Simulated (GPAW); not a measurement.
# Screening of a field by 1T-MgBr2 monolayer

Aim: the dipole that a field along the normal induces in 1T-MgBr2 monolayer.

Program: GPAW 26.7.0. Level of theory: GPAW, PAW setups; layer in a repeated cell with vacuum, relaxation of atoms and in-plane cell, in the first sound run; inputs show where later runs differ. Results are calculated unless marked as measured.

### Step 1. Starting point

The cell holds 3 atoms: 2 Br and 1 Mg. Cell: a = 3.880 Å, b = 3.880 Å, c = 16.476 Å, α = 90.0°, β = 90.0°, γ = 120.0°. Vacuum lies along c.

### Step 2. Relaxing the atoms

The atoms are relaxed first, since the surface dipole, and with it the work function, follows the positions of the outer layers.

File run.py:

```python
import json
import numpy as np
from ase import Atoms
from ase.filters import FrechetCellFilter
from ase.optimize import BFGS
from gpaw import GPAW, PW

slab = Atoms(
    ['Br', 'Mg', 'Br'],
    positions=[
        [1.94000, 1.12006, 7.00000],
        [0.00000, 0.00000, 8.23811],
        [-0.00000, 2.24012, 9.47621]],
    cell=[[3.88, 0.0, 0.0], [-1.94, 3.36018, 0.0], [0.0, 0.0, 16.4762]],
    pbc=[True, True, True])

slab.calc = GPAW(mode=PW(600), xc='PBE', kpts={'size': (9, 9, 1), 'gamma': True},
                 occupations={'name': 'fermi-dirac', 'width': 0.05}, nbands='200%',
                 convergence={'density': 1e-05}, maxiter=200,
                 symmetry={'tolerance': 1e-3}, txt='slab.txt')
result = {}
# The in-plane cell is free; stress needs a cell that repeats along all three vectors
path = []
opt = BFGS(FrechetCellFilter(slab, mask=[1, 1, 0, 0, 0, 1]), maxstep=0.2)
opt.attach(lambda: path.append((slab.get_potential_energy(), slab.positions.tolist(), slab.get_forces().tolist())))
result['relaxed'] = bool(opt.run(fmax=0.02, steps=45))
result['path'] = path
result['cell'] = slab.cell.tolist()
print('in-plane lattice', slab.cell.cellpar().round(4)[[0, 1, 5]])
energy = slab.get_potential_energy()
fermi = slab.calc.get_fermi_level()
v = slab.calc.get_electrostatic_potential().mean((0, 1)) - fermi
n = slab.calc.get_pseudo_density().mean((0, 1))
L = slab.cell[2, 2]
z = np.arange(len(v)) * L / len(v)
low, high = slab.positions[:, 2].min(), slab.positions[:, 2].max()
below, above = np.interp([low - 4.8, high + 4.8], z, v)
slopes = [np.interp(x, z, np.gradient(v, z)) for x in (low - 4.8, high + 4.8)]
eps = np.array([[slab.calc.get_eigenvalues(k, s) for k in range(len(slab.calc.get_ibz_k_points()))]
                for s in range(slab.calc.get_number_of_spins())]) - fermi
top, bottom = eps[eps < 0].max(), eps[eps > 0].min()
dipole = slab.get_dipole_moment()[2]
print(f'energy {energy:.4f} eV, Fermi level {fermi:.4f} eV, dipole {dipole:.5f} e A')
print(f'potential 4.8 A off the faces, from the Fermi level: lower {below:.4f} eV, upper {above:.4f} eV')
print(f'slope of the potential there: lower {slopes[0]:.5f}, upper {slopes[1]:.5f} eV/A')
print(f'nearest levels on the mesh: {top:.4f} and {bottom:.4f} eV')
print('magnetic moment', round(slab.get_magnetic_moment(), 3))
result.update(energy=energy, fermi=fermi, dipole=dipole, below=below, above=above, slopes=slopes, edges=[top, bottom],
              z=z.tolist(), v=v.tolist(), n=n.tolist(), positions=slab.positions.tolist(),
              forces=slab.get_forces(apply_constraint=False).tolist(), moments=slab.get_magnetic_moments().tolist())
json.dump(result, open('result.json', 'w'))
```

On the command line:

```
$ OMP_NUM_THREADS=1 OPENBLAS_NUM_THREADS=1 python run.py
```

Output:

```text
Step          Energy          fmax
BFGS:    0       -8.915502        1.882427
BFGS:    1       -9.039526        1.576785
BFGS:    2       -9.332455        0.433813
BFGS:    3       -9.349674        0.240445
BFGS:    4       -9.354517        0.291036
BFGS:    5       -9.361466        0.316121
BFGS:    6       -9.373364        0.286393
BFGS:    7       -9.384392        0.171691
BFGS:    8       -9.389785        0.071715
BFGS:    9       -9.390678        0.009255
in-plane lattice [  3.8781   3.8781 120.    ]
energy -9.3907 eV, Fermi level -2.2367 eV, dipole 0.00008 e A
potential 4.8 A off the faces, from the Fermi level: lower 5.3712 eV, upper 5.3709 eV
slope of the potential there: lower 0.00007, upper 0.00011 eV/A
nearest levels on the mesh: -2.0453 and 2.7313 eV
magnetic moment 0.0
```

Wall time 3.9 min (1 thread of INTEL XEON PLATINUM 8581C at 2.10GHz (Emerald Rapids), shared host); peak memory 0.34 GiB.

This step gave:

| Quantity | Value |
| --- | --- |
| dipole along the normal | 8.35e-5 e·Å |
| levels nearest the Fermi level on the mesh | -2.045, 2.731 eV from the Fermi level |

Electrostatic potential energy of an electron (without an applied field's), less the Fermi level, planar mean against z:

```csv
z (Å),"electrostatic potential energy of an electron (without an applied field's), less the Fermi level, planar mean (eV)"
0.0,5.37
0.5,5.37
1.0,5.37
1.5,5.37
2.0,5.37
2.5,5.37
3.0,5.37
3.5,5.37
4.0,5.36
4.5,5.34
5.0,5.20
5.5,4.50
6.0,1.15
6.5,-8.79
7.0,-8.98
7.5,-2.54
8.0,-4.77
8.5,-4.59
9.0,-2.61
9.5,-9.40
10.0,-8.28
10.5,1.42
11.0,4.56
11.5,5.21
12.0,5.34
12.5,5.36
13.0,5.37
13.5,5.37
14.0,5.37
14.5,5.37
15.0,5.37
15.5,5.37
16.0,5.37
```

Pseudo valence density, planar mean against z:

z (Å), pseudo valence density, planar mean (e/Å³) and a bar from the least value:
```
     0.00       0.00 
     0.51       0.00 
     0.86       0.00 
     1.37       0.00 
     1.72       0.00 
     2.23       0.00 
     2.57       0.00 
     3.09       0.00 
     3.60       0.00 
     3.95       0.00 
     4.46       0.00 
     4.81       0.01 
     5.32       0.03 #
     5.66       0.08 ###
     6.18       0.27 #########
     6.69       0.30 ##########
     7.04       0.34 ############
     7.55       0.24 ########
     7.89       0.47 ################
     8.41       0.86 ##############################
     8.75       0.26 #########
     9.27       0.33 ###########
     9.61       0.31 ###########
    10.13       0.31 ###########
    10.64       0.13 #####
    10.98       0.05 ##
    11.50       0.01 
    11.84       0.00 
    12.36       0.00 
    12.70       0.00 
    13.22       0.00 
    13.73       0.00 
    14.07       0.00 
    14.59       0.00 
    14.93       0.00 
    15.45       0.00 
    15.79       0.00 
    16.30       0.00
```

The relaxation lowered the energy of the cell by 0.475 eV (energies extrapolated to zero smearing; the optimiser's log prints free energies). The largest force left on a free atom is 0.0093 eV/Å.

### Step 3. The slab's potential

The work function is the vacuum plateau of the electrostatic potential less the Fermi level; a dipole layer lets the two faces have plateaus of their own.

This step: GPAW, PAW setups; slab in vacuum (GPAW 26.7.0).

The cell differs from the one that the last finished run ended in (c 16.476 → 17.020 Å).

run.py: that of step 2 with these lines changed.

```diff
@@ -3,4 +3,2 @@
 from ase import Atoms
-from ase.filters import FrechetCellFilter
-from ase.optimize import BFGS
 from gpaw import GPAW, PW
@@ -10,21 +8,14 @@
     positions=[
-        [1.94000, 1.12006, 7.00000],
-        [0.00000, 0.00000, 8.23811],
-        [-0.00000, 2.24012, 9.47621]],
-    cell=[[3.88, 0.0, 0.0], [-1.94, 3.36018, 0.0], [0.0, 0.0, 16.4762]],
-    pbc=[True, True, True])
+        [1.93905, 1.11951, 7.00000],
+        [0.00000, 0.00000, 8.50980],
+        [0.00000, 2.23902, 10.01960]],
+    cell=[[3.8781, 0.0, 0.0], [-1.93905, 3.35854, 0.0], [0.0, 0.0, 17.0196]],
+    pbc=[True, True, False])
 
-slab.calc = GPAW(mode=PW(600), xc='PBE', kpts={'size': (9, 9, 1), 'gamma': True},
+slab.calc = GPAW(mode=PW(400), xc='PBE', kpts={'size': (9, 9, 1), 'gamma': True},
                  occupations={'name': 'fermi-dirac', 'width': 0.05}, nbands='200%',
                  convergence={'density': 1e-05}, maxiter=200,
+                 poissonsolver={'dipolelayer': 'xy'},
                  symmetry={'tolerance': 1e-3}, txt='slab.txt')
 result = {}
-# The in-plane cell is free; stress needs a cell that repeats along all three vectors
-path = []
-opt = BFGS(FrechetCellFilter(slab, mask=[1, 1, 0, 0, 0, 1]), maxstep=0.2)
-opt.attach(lambda: path.append((slab.get_potential_energy(), slab.positions.tolist(), slab.get_forces().tolist())))
-result['relaxed'] = bool(opt.run(fmax=0.02, steps=45))
-result['path'] = path
-result['cell'] = slab.cell.tolist()
-print('in-plane lattice', slab.cell.cellpar().round(4)[[0, 1, 5]])
 energy = slab.get_potential_energy()
```

Output:

```text
energy -9.3315 eV, Fermi level -1.9116 eV, dipole -0.00003 e A
potential 4.8 A off the faces, from the Fermi level: lower 4.9460 eV, upper 4.9460 eV
slope of the potential there: lower -0.00001, upper 0.00001 eV/A
nearest levels on the mesh: -2.4704 and 2.3057 eV
magnetic moment 0.0
```

Run time: 16 s. Hardware: 1 thread; peak memory 0.19 GiB.

This step gave:

| Property | Result |
| --- | --- |
| dipole along the normal | -2.54e-5 e·Å |
| levels nearest the Fermi level on the mesh | -2.470, 2.306 eV from the Fermi level |
| upper work function | 4.946 eV |
| lower work function | 4.946 eV |
| upper ionisation energy | 7.416 eV |

Electrostatic potential energy of an electron (without an applied field's), less the Fermi level, planar mean against z:

```csv
z (Å),"electrostatic potential energy of an electron (without an applied field's), less the Fermi level, planar mean (eV)"
0,4.95
1,4.95
2,4.95
3,4.95
4,4.94
5,4.87
6,3.12
7,-12.0
8,-3.25
9,-3.36
10,-12.1
11,3.00
12,4.87
13,4.94
14,4.95
15,4.95
16,4.95
```

Table of pseudo valence density, planar mean by z:

```csv
z (Å),"pseudo valence density, planar mean (e/Å³)"
0.00,0
0.64,0
1.06,0
1.70,0
2.34,1.8e-6
2.98,5.7e-6
3.40,2.4e-5
4.04,1.9e-4
4.68,0.00148
5.32,0.0116
5.74,0.0452
6.38,0.245
7.02,0.300
7.45,0.335
8.08,0.343
8.72,0.768
9.36,0.281
9.79,0.331
10.42,0.307
11.06,0.0870
11.49,0.0230
12.13,0.00293
12.76,3.8e-4
13.40,5.1e-5
13.83,1.4e-5
14.47,0
15.10,1.1e-6
15.74,0
16.17,0
16.81,0
```

The layer is gapped, so the Fermi level lies somewhere inside the gap, set by smearing and numerics, and these work functions are no property of the material; the band edges below the vacuum level are. The potential is flat to 1.4e-5 eV/Å where it is read, so the vacuum is wide enough.

### Step 4. Field on

A uniform field along the normal polarises the slab; the atoms stay fixed, so this is the electronic response alone.

run.py: that of step 3 with these lines changed.

```diff
@@ -4,2 +4,3 @@
 from gpaw import GPAW, PW
+from gpaw.external import ConstantElectricField
 
@@ -18,2 +19,3 @@
                  poissonsolver={'dipolelayer': 'xy'},
+                 external=ConstantElectricField(-0.2, [0, 0, 1]),
                  symmetry={'tolerance': 1e-3}, txt='slab.txt')
```

Output:

```text
energy -9.3378 eV, Fermi level -2.1354 eV, dipole -0.06284 e A
potential 4.8 A off the faces, from the Fermi level: lower 4.7340 eV, upper 5.6071 eV
slope of the potential there: lower 0.00000, upper 0.00004 eV/A
nearest levels on the mesh: -2.2358 and 2.5168 eV
magnetic moment 0.0
```

Run time: 56 s. Hardware: 1 thread; peak memory 0.26 GiB.

Numbers from this step:

```
dipole along the normal                                         : -0.06284 e·Å
levels nearest the Fermi level on the mesh                      : -2.236, 2.517 eV from the Fermi level
potential below the slab, the applied field's own ramp left out : 4.734 eV from the Fermi level
potential above the slab, the applied field's own ramp left out : 5.607 eV from the Fermi level
```

Electrostatic potential energy of an electron (without an applied field's), less the Fermi level, planar mean against z:

```csv
z (Å),"electrostatic potential energy of an electron (without an applied field's), less the Fermi level, planar mean (eV)"
0.0,5.17
0.5,4.73
1.0,4.73
1.5,4.73
2.0,4.73
2.5,4.73
3.0,4.73
3.5,4.73
4.0,4.73
4.5,4.72
5.0,4.67
5.5,4.39
6.0,2.96
6.5,-3.22
7.0,-12.0
7.5,-5.38
8.0,-3.09
8.5,-6.03
9.0,-3.08
9.5,-4.80
10.0,-11.6
10.5,-3.02
11.0,3.60
11.5,5.20
12.0,5.52
12.5,5.59
13.0,5.60
13.5,5.61
14.0,5.61
14.5,5.61
15.0,5.61
15.5,5.61
16.0,5.61
16.5,5.61
```

Force by atom:

```csv
atom,x (eV/Å),y (eV/Å),z (eV/Å),size
Br1,0.0000,0.0000,0.0562,0.0562
Mg2,0.0000,0.0000,-0.0976,0.0976
Br3,0.0000,0.0000,0.0415,0.0415
```

The dipole is now -0.0628 e Å, against -2.5e-5 in the run without a field.

### Step 5. In a field

run.py: that of step 4 with these lines changed.

```diff
@@ -19,3 +19,3 @@
                  poissonsolver={'dipolelayer': 'xy'},
-                 external=ConstantElectricField(-0.2, [0, 0, 1]),
+                 external=ConstantElectricField(-0.1, [0, 0, 1]),
                  symmetry={'tolerance': 1e-3}, txt='slab.txt')
```

Output:

```text
energy -9.3331 eV, Fermi level -2.1743 eV, dipole -0.03142 e A
potential 4.8 A off the faces, from the Fermi level: lower 4.9906 eV, upper 5.4271 eV
slope of the potential there: lower -0.00001, upper 0.00002 eV/A
nearest levels on the mesh: -2.2049 and 2.5653 eV
magnetic moment 0.0
```

Run time: 53 s. Hardware: 1 thread; peak memory 0.26 GiB.

Numbers from this step:

```yaml
dipole_along_the_normal: -0.03142 e·Å
levels_nearest_the_fermi_level_on_the_mesh: -2.205, 2.565 eV from the Fermi level
potential_below_the_slab_the_applied_field_s_own_ramp_left_out: 4.991 eV from the Fermi level
potential_above_the_slab_the_applied_field_s_own_ramp_left_out: 5.427 eV from the Fermi level
```

Table of electrostatic potential energy of an electron (without an applied field's), less the Fermi level, planar mean by z:

```csv
z (Å),"electrostatic potential energy of an electron (without an applied field's), less the Fermi level, planar mean (eV)"
0,5.21
1,4.99
2,4.99
3,4.99
4,4.99
5,4.92
6,3.19
7,-11.8
8,-3.02
9,-3.07
10,-11.7
11,3.45
12,5.35
13,5.42
14,5.43
15,5.43
16,5.43
```

The dipole is now -0.0314 e Å, against -2.5e-5 in the run without a field.

### Step 6. In a field

run.py: that of step 5 with these lines changed.

```diff
@@ -19,3 +19,3 @@
                  poissonsolver={'dipolelayer': 'xy'},
-                 external=ConstantElectricField(-0.1, [0, 0, 1]),
+                 external=ConstantElectricField(-0.05, [0, 0, 1]),
                  symmetry={'tolerance': 1e-3}, txt='slab.txt')
```

Output:

```text
energy -9.3319 eV, Fermi level -2.1901 eV, dipole -0.01571 e A
potential 4.8 A off the faces, from the Fermi level: lower 5.1155 eV, upper 5.3337 eV
slope of the potential there: lower -0.00001, upper 0.00002 eV/A
nearest levels on the mesh: -2.1911 and 2.5835 eV
magnetic moment 0.0
```

It took 56 s on 1 thread; peak memory 0.26 GiB.

### Step 7. In a field

run.py: that of step 6 with these lines changed.

```diff
@@ -19,3 +19,3 @@
                  poissonsolver={'dipolelayer': 'xy'},
-                 external=ConstantElectricField(-0.05, [0, 0, 1]),
+                 external=ConstantElectricField(0.05, [0, 0, 1]),
                  symmetry={'tolerance': 1e-3}, txt='slab.txt')
```

Output:

```text
energy -9.3319 eV, Fermi level -2.1901 eV, dipole 0.01571 e A
potential 4.8 A off the faces, from the Fermi level: lower 5.3337 eV, upper 5.1155 eV
slope of the potential there: lower -0.00002, upper 0.00001 eV/A
nearest levels on the mesh: -2.1911 and 2.5835 eV
magnetic moment 0.0
```

Run time: 54 s. Hardware: 1 thread; peak memory 0.26 GiB.

### Step 8. In a field

run.py: that of step 7 with these lines changed.

```diff
@@ -19,3 +19,3 @@
                  poissonsolver={'dipolelayer': 'xy'},
-                 external=ConstantElectricField(0.05, [0, 0, 1]),
+                 external=ConstantElectricField(0.1, [0, 0, 1]),
                  symmetry={'tolerance': 1e-3}, txt='slab.txt')
```

Output:

```text
energy -9.3331 eV, Fermi level -2.1742 eV, dipole 0.03142 e A
potential 4.8 A off the faces, from the Fermi level: lower 5.4270 eV, upper 4.9905 eV
slope of the potential there: lower -0.00002, upper 0.00001 eV/A
nearest levels on the mesh: -2.2050 and 2.5652 eV
magnetic moment 0.0
```

It took 54 s on 1 thread; peak memory 0.26 GiB.

Table of electrostatic potential energy of an electron (without an applied field's), less the Fermi level, planar mean by z:

```csv
z (Å),"electrostatic potential energy of an electron (without an applied field's), less the Fermi level, planar mean (eV)"
0.0,5.21
0.5,5.43
1.0,5.43
1.5,5.43
2.0,5.43
2.5,5.43
3.0,5.43
3.5,5.43
4.0,5.42
4.5,5.41
5.0,5.35
5.5,5.05
6.0,3.57
6.5,-2.70
7.0,-11.6
7.5,-5.12
8.0,-2.95
8.5,-5.99
9.0,-3.13
9.5,-4.97
10.0,-12.0
10.5,-3.45
11.0,3.07
11.5,4.61
12.0,4.92
12.5,4.98
13.0,4.99
13.5,4.99
14.0,4.99
14.5,4.99
15.0,4.99
15.5,4.99
16.0,4.99
16.5,4.99
```

The dipole is now 0.0314 e Å, against -2.5e-5 in the run without a field.

(Part 1 of 2 ends here.)

[Logs are printed without paths, hosts, clocks, repeated set-up lines and the standing remarks that a program may print on its own settings, such as how far it seeks lower states.]

[Hosts, paths, dates, database ids (printed as entryN), source tags and the programs' standing remarks are cut or masked in the printed files.]
